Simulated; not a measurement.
# Quasiparticle gap of MoSSe/MoSSe (multilayer of trigonal-prismatic sheets)

How far does one-shot GW move the PBE gap of MoSSe/MoSSe (multilayer of trigonal-prismatic sheets)?

Calculated with an electronic-structure code; PBE, then G0W0 on it, plane waves, PAW.

## (1) The starting structure

The cell holds 6 atoms: 2 Mo, 2 S and 2 Se. Its edges and angles: a = 3.214 Å, b = 3.214 Å, c = 42.100 Å, α = 90.0°, β = 90.0°, γ = 120.0°. Regions: layer 1 (MoSSe), 3 atoms (1 Mo, 1 S and 1 Se); layer 2 (MoSSe), 3 atoms (1 Mo, 1 S and 1 Se). Vacuum lies along c.

The structure was relaxed with PBE-D3(BJ). The runs that relaxed it are not among those shown. The Coulomb interaction is cut off across the vacuum.

## (2) Bands along the symmetry lines

Levels along a band path and on the mesh show where this functional puts the band edges.

This step: DFT, PBE, plane waves, PAW; PAW set soft_1.

input.yaml reads:

```yaml
crystal:
  lattice:
    - [3.2141755391, 0.0, 0.0]
    - [-1.6070877696, 2.7835576691, 0.0]
    - [0.0, 0.0, 42.1]
  atoms:
    - { symbol: Mo, position: [0.3333333333, 0.6666666667, 0.4283085955] }
    - { symbol: S, position: [0.6666666667, 0.3333333333, 0.4647257967] }
    - { symbol: Se, position: [0.6666666667, 0.3333333333, 0.387709423] }
    - { symbol: Mo, position: [0.6666666667, 0.3333333333, 0.5758480791] }
    - { symbol: S, position: [0.3333333333, 0.6666666667, 0.612290577] }
    - { symbol: Se, position: [0.3333333333, 0.6666666667, 0.5352626434] }
  periodic: [true, true, false]
kpoints:
  mp_grid: { grid: [9, 9, 1] }
  band_path:
    path:
      - [0, 0, 0]
      - [0.5, 0, 0]
      - [0.3333333333333, 0.3333333333333, 0]
      - [0, 0, 0]
    npoints: 10
hamiltonian:
  xc: pbe
  pseudopotentials: { kind: paw, paw: { folder: soft_1 } }
scf:
  occupations: { method: fermi_dirac, width: 0.02 }
  n_extra_bands: 6
output:
  eigenvalues: true
  write_density: true
  write_potential: true
  elf: true
  volumetric_format: npy
```

The run is started by

```bash
dft run input.yaml --threads 2 --pin off --max-ram 73728MiB --backend cuda --events-out ev --progress --plain --runs-dir out --devices 1 --max-vram 13GiB
```

Numbers of over 12 decimals in the logs are rounded to 6 here.

The log of the run:

```text
scf.n_extra_bands = 6 over 36 filled bands (N_el = 72.0): the run solves 42 bands
GPUs: using 1 of 1 available (devices: 1).
Engine: dft, x86_64-unknown-linux-gnu
Pseudopotentials: kind: paw
Pseudopotential: Mo, paw, valence charge 14, recommended cutoff 420 eV (normal), soft_1/Mo.paw
Pseudopotential: S, paw, valence charge 6, recommended cutoff 420 eV (normal), soft_1/S.paw
Pseudopotential: Se, paw, valence charge 16, recommended cutoff 420 eV (normal), soft_1/Se.paw
Functional definition: PBE
  parameter kappa = 0.804
  parameter beta = 0.066725
  exchange = pbe_x(kappa = kappa, mu = beta*pi^2/3)
  correlation = pbe_c(beta = beta)
device memory: the entry about to start is reckoned to put 4.3 GiB on a device that reports 33.2 GiB free (of which the cap on the GPU budget leaves the run 13.0 GiB)
GPU FFT provider: cuFFT
GPU libraries: cuBLAS 13.8.2, cuFFT 12.4.0, cuSOLVER 12.3.4
Crystal: 6 atoms, lattice volume = 376.662 Å³
Basis set: ecut = 420 eV, 7473 PW (Γ)
Bands: 42, of which v1, the nominal top of the filled ones, is band 36 counted from 1 (35 counted from 0)
Symmetry: 6 space group operations
Space group: P3m1 (ITA 156), of the structure as read, at distance tolerance 7.2e-5 Å
k-points: 12 of 81 (time reversal used)
Non-local potential: Mo, projectors of the file, l = 0: 3, l = 1: 2, l = 2: 2, l = 3: 1
Non-local potential: S, projectors of the file, l = 0: 2, l = 1: 2, l = 2: 1
Non-local potential: Se, projectors of the file, l = 0: 2, l = 1: 2, l = 2: 3, l = 3: 1
PAW form: soft (Blöchl's): semilocal exchange-correlation on the pseudo side does not see the compensation charge
PAW one-centre angular grid: Mo, 590 points (default); XC on 64 Gauss nodes
PAW one-centre angular grid: S, 110 points (default); XC on 64 Gauss nodes
PAW one-centre angular grid: Se, 590 points (default); XC on 64 Gauss nodes
Initial density: superposition of atomic densities (neutral atoms: chi_scale 0, normalization atom)
Initial wavefunctions: pseudopotential atomic-orbital guess
GPU buffer pool allocated for 165888 grid points (all kernels)
GPU transforms: local potential and band sums: pruned to the plane-wave sphere, on 24×24×288
Functional: x = pbe(κ = 0.804, μ = 0.219515), c = pbe(β = 0.066725)
SCF iter   1: F=—  HF=-22661.419807 eV  |F-HF|=—  |Δ(HF+E_count)|=         —  Δρ=4.30e-2  dr2=1.09e1  ethr=3.10e-3  ⟨swp⟩=15.8  Hψ=3330  notcnv=0
preconditioner: auto → Resta (q_TF=auto, 2.071 Å⁻¹)  ε∞=2.9  [insulator: Δε(μ)=1.226 eV  Ē_g=8.349 eV  σ=0.020 eV  W_gap=1.00  n_scr=26 (ndim 8)  ℏωp=11.5 eV  f_vac=0.687  D(μ)=0.00/eV (n_scr^D=0)  ε∞_Penn≈2.9  vacuum switching on, ρ_ref=5.1e-3 e/Å³]
SCF iter   2: F=—  HF=-22660.087882 eV  |F-HF|=—  |Δ(HF+E_count)|=    1.33e0  Δρ=2.63e-2  dr2=8.81e0  ethr=3.10e-3  ⟨swp⟩=4.9  Hψ=1421  notcnv=0  defer=18
preconditioner: auto → LDOS  [insulator: Δε(μ)=0.080 eV  Ē_g=7.271 eV  σ=0.020 eV  W_gap=0.67  n_scr=26 (ndim 8)  ℏωp=11.5 eV  f_vac=0.688  D(μ)=1.08/eV (n_scr^D=8)  ε∞_Penn≈3.5  β→1.0]
SCF iter   3: F=—  HF=-22659.371197 eV  |F-HF|=—  |Δ(HF+E_count)|=   7.17e-1  Δρ=1.30e-2  dr2=2.93e0  ethr=3.10e-3  ⟨swp⟩=4.8  Hψ=1152  notcnv=0  defer=15
SCF iter   4: F=—  HF=-22659.106075 eV  |F-HF|=—  |Δ(HF+E_count)|=   2.65e-1  Δρ=6.45e-3  dr2=1.14e0  ethr=3.10e-3  ⟨swp⟩=4.1  Hψ=979  notcnv=0  defer=14
SCF iter   5: F=—  HF=-22658.998951 eV  |F-HF|=—  |Δ(HF+E_count)|=   1.07e-1  Δρ=2.97e-3  dr2=1.17e-1  ethr=1.58e-3  ⟨swp⟩=4.1  Hψ=944  notcnv=0  defer=15
SCF iter   6: F=—  HF=-22658.999672 eV  |F-HF|=—  |Δ(HF+E_count)|=   7.22e-4  Δρ=1.84e-3  dr2=8.78e-2  ethr=1.63e-4  ⟨swp⟩=4.2  Hψ=926  notcnv=0  defer=16
SCF iter   7: F=—  HF=-22658.992207 eV  |F-HF|=—  |Δ(HF+E_count)|=   7.47e-3  Δρ=5.18e-4  dr2=5.79e-3  ethr=1.22e-4  ⟨swp⟩=2.8  Hψ=673  notcnv=0  defer=16
SCF iter   8: F=—  HF=-22658.992366 eV  |F-HF|=—  |Δ(HF+E_count)|=   1.59e-4  Δρ=2.50e-4  dr2=2.72e-4  ethr=8.04e-6  ⟨swp⟩=3.4  Hψ=1005  notcnv=0  defer=16
SCF iter   9: F=—  HF=-22658.992289 eV  |F-HF|=—  |Δ(HF+E_count)|=   7.70e-5  Δρ=1.67e-4  dr2=3.65e-4  ethr=3.78e-7  ⟨swp⟩=3.2  Hψ=1096  notcnv=0  defer=16
SCF iter  10: F=—  HF=-22658.992318 eV  |F-HF|=—  |Δ(HF+E_count)|=   2.95e-5  Δρ=7.70e-5  dr2=9.12e-5  ethr=3.78e-7  ⟨swp⟩=2.8  Hψ=800  notcnv=0  defer=15
SCF iter  11: F=—  HF=-22658.992567 eV  |F-HF|=—  |Δ(HF+E_count)|=   2.49e-4  Δρ=1.86e-5  dr2=1.97e-6  ethr=1.27e-7  ⟨swp⟩=2.9  Hψ=792  notcnv=0  defer=15
SCF iter  12: F=—  HF=-22658.992567 eV  |F-HF|=—  |Δ(HF+E_count)|=   2.85e-7  Δρ=6.13e-6  dr2=1.38e-7  ethr=2.74e-9  ⟨swp⟩=3.8  Hψ=1071  notcnv=0  defer=15
SCF iter  13: F=—  HF=-22658.992567 eV  |F-HF|=—  |Δ(HF+E_count)|=   7.06e-8  Δρ=2.72e-6  dr2=1.71e-7  ethr=1.39e-10  ⟨swp⟩=16.9  Hψ=2058  notcnv=0
SCF iter  14: F=—  HF=-22658.992567 eV  |F-HF|=—  |Δ(HF+E_count)|=  7.97e-10  Δρ=2.18e-6  dr2=1.42e-7  ethr=1.92e-10  ⟨swp⟩=2.7  Hψ=648  notcnv=0
SCF iter  15: F=-22658.992567 eV  HF=-22658.992567 eV  |F-HF|=1.70e-8  |Δ(HF+E_count)|=   1.10e-8  Δρ=1.11e-6  dr2=1.85e-8  ethr=1.39e-10  ⟨swp⟩=2.4  Hψ=1372  notcnv=0
SCF 1 converged in 15 iterations: F = -22658.992567 eV  dr2 = 1.85e-8
  greatest PAW one-centre occupation: 1.000 electrons in one spin orbital (limit 2), on the Se atom at site 5 (counted from 0), in its partial waves of l = 2
device memory: the entry about to start is reckoned to put 2.8 GiB on a device that reports 33.0 GiB free (of which the cap on the GPU budget leaves the run 13.0 GiB)
NSCF: frozen V_eff on 31 k-points
WARN: The output density's exchange-correlation potential varies sharply where the density is thin. Do not read a vacuum level from v_tot or v_xc, or from such a field of the output density. On a cell that repeats whose density bears no net charge and no dipole along the vacuum's axis use v_es (v_loc + v_h of the components); under efield.dipole_correction with no amplitude use v_es + v_field, which holds any externa [...]
SCF converged after 15 iterations
Free energy (F): -22658.992567 eV
Harris-Foulkes:  -22658.992567 eV  (|F-HF|=1.70e-8)
Internal energy: -22658.992567 eV  (E = F + TS)
E sigma→0 (E₀):  -22658.992567 eV
Fermi energy:    -4.709745 eV
--- Per-component energies (eV) ---
  E_band       = -2194.197052
  E_kinetic    = 1279.732189
  E_local      = -357214.354225  (includes V_loc(G=0)·N_el)
  E_nonlocal   = -343.194186
  E_hartree    = 177792.731764
  E_xc         = -702.109509
  E_vxc        = -787.895089  (∫ρ·V_xc dr)
  E_paw        = -11900.362947  (= ΣΔE_a)
  E_vpaw       = -713.942251  (= ΣTr[D̂ρ^β])
  E_aug_tail   = -0.000641  (compensation charges beyond the density's cutoff)
  E_ewald      = 168428.564988
  E_smearing   = -0.000000  (= −TS)
  E_closure    = 0.000000  (closes the sum)
  Σ components = -22658.992567   (vs F -22658.992567, Δ=0.00e0)
--- Band table (eV; the first three rows and the last of 12) ---
  k-point 0: bands = [... 32 lower, -6.4422, -6.4422, -5.7636, -5.1389, -3.0794, -3.0794, -2.7202, -2.7202, ... 2 higher]
  k-point 1: bands = [... 32 lower, -6.6693, -6.4800, -5.7595, -5.3573, -3.3961, -3.1961, -3.0531, -2.7163, ... 2 higher]
  k-point 2: bands = [... 32 lower, -6.7752, -6.7067, -6.3549, -5.8543, -3.9840, -3.4712, -3.3851, -2.8816, ... 2 higher]
  k-point 11: bands = [... 32 lower, -7.9258, -7.4354, -5.9520, -5.3112, -4.2611, -3.6187, -3.2705, -2.5695, ... 2 higher]
```

It took 11 s on 1 × NVIDIA H100 80GB HBM3 (shared by 6 runs) with 2 threads of AMD EPYC 7R13 (Zen 3), shared host; peak memory 1 GiB.

Reading the cycles: dr2 is the Hartree energy of the density residual (eV), the measure of convergence; HF is the Harris–Foulkes estimate of the energy, which meets the free energy F at convergence.

Numbers from this step:

```
filled bands                    : 36
gap                             : 0.8709 eV
valence top at                  : Γ
conduction bottom at            : k = (0.167, 0.167, 0.000)
least direct gap                : 1.050 eV
cell height                     : 42.1 Å
thickness between outer atoms   : 9.455 Å
ionisation potential (top face) : 5.840 eV
electron affinity (top face)    : 4.969 eV
```

Over mesh and path the gap is 0.871 eV, from k = Γ to k = (0.167, 0.167, 0.000). The least direct gap found is 1.050 eV, at k = (0.333, 0.333, 0.000). On the 9×9×1 mesh alone the same run gives 0.878 eV, so that mesh misses an edge of PBE: 0.878 − 0.871 = +0.007 eV. The program's warnings for this run: xc potential rough in thin density.

The electronic bands at the labelled points (eV, zero at the top of the highest nominally filled band):

```
  point  band 33  band 34  band 35  band 36  band 37  band 38  band 39  band 40
      Γ    -1.30    -1.30    -0.62     0.00     2.06     2.06     2.42     2.42
halfway    -1.68    -1.54    -1.38    -0.85     1.12     1.57     1.77     2.23
      M    -1.50    -1.47    -0.85    -0.81     1.39     1.77     2.03     2.46
halfway    -2.42    -2.08    -1.05    -0.40     1.26     1.88     2.09     2.38
      K    -2.79    -2.30    -0.81    -0.17     0.88     1.52     1.87     2.57
halfway    -1.92    -1.41    -1.33    -0.76     0.87     1.48     1.57     2.06
      Γ    -1.30    -1.30    -0.62     0.00     2.06     2.06     2.42     2.42
```

Valence density in the ca plane at fractional y = 0.333, with atoms of S and Se and Mo within 0.2 Å of it. It is the smooth field of the valence electrons, not physical close to the nuclei.

Values in e/Å³, 5 rows by 16 columns, each cell a mean:
```
 0  0  0  0  0  0  1  3  0  0  1  0  0  0  1  2
 0  0  0  0  0  0  2 21  1  1  1  1  0  0  3  5
 0  0  0  0  0  0  1  3  0  0  1  0  0  0  1  3
 0  0  0  0  0  0  0  0  0  0  0  0  0  0  0  0
 0  0  0  0  0  0  0  0  0  0  0  0  0  0  0  0
```
Columns run along c (16.0 Å, from fractional 0.22 to 0.60 of the cell), rows up along a (3.2 Å). Atoms in or near the plane, at fractional coordinates: S at (0.46, 0.67), Se at (0.39, 0.67), Mo at (0.58, 0.67).

Electrostatic potential energy in the ca plane at fractional y = 0.333, with atoms of S and Se and Mo within 0.2 Å of it. With pseudopotentials it is smooth inside the atoms' cores, unlike the true potential.

Ten even steps from '0' (-50 eV) to '9' (-1 eV), each cell a mean:
```
99999999999999999975567888875479999998874225
99999999999999999857866898730027999999840001
99999999999999999759975899711216999999830000
99999999999999999857756888730037999999850001
99999999999999999976567888875579999988875336
99999999999999999998888766788999999877888888
99999999999999999999998655789999999866789999
99999999999999999998888766788999999877888888
```
Columns run along c (16.0 Å, from fractional 0.22 to 0.60 of the cell; values clipped at the 3rd and 97th percentile), rows up along a (3.2 Å). Atoms in or near the plane, at fractional coordinates: S at (0.46, 0.67), Se at (0.39, 0.67), Mo at (0.58, 0.67).

(Part 1 of 2 ends here.)

[Paths, hosts, dates, memory and timing lines, banners, echoed tables and standing remarks are left out of the program output.]

[Logs are printed without paths, hosts, clocks, repeated set-up lines and the standing remarks that a program may print on its own settings, such as how far it seeks lower states.]

[Runs of the session that timed out or met a known fault of the program may be left out.]

[Cells called generated may have been cut or substituted from an entry of the Crystallography Open Database or the Materials Project.]

[Hosts, paths, dates, database ids (printed as entryN), source tags and the programs' standing remarks are cut or masked in the printed files.]
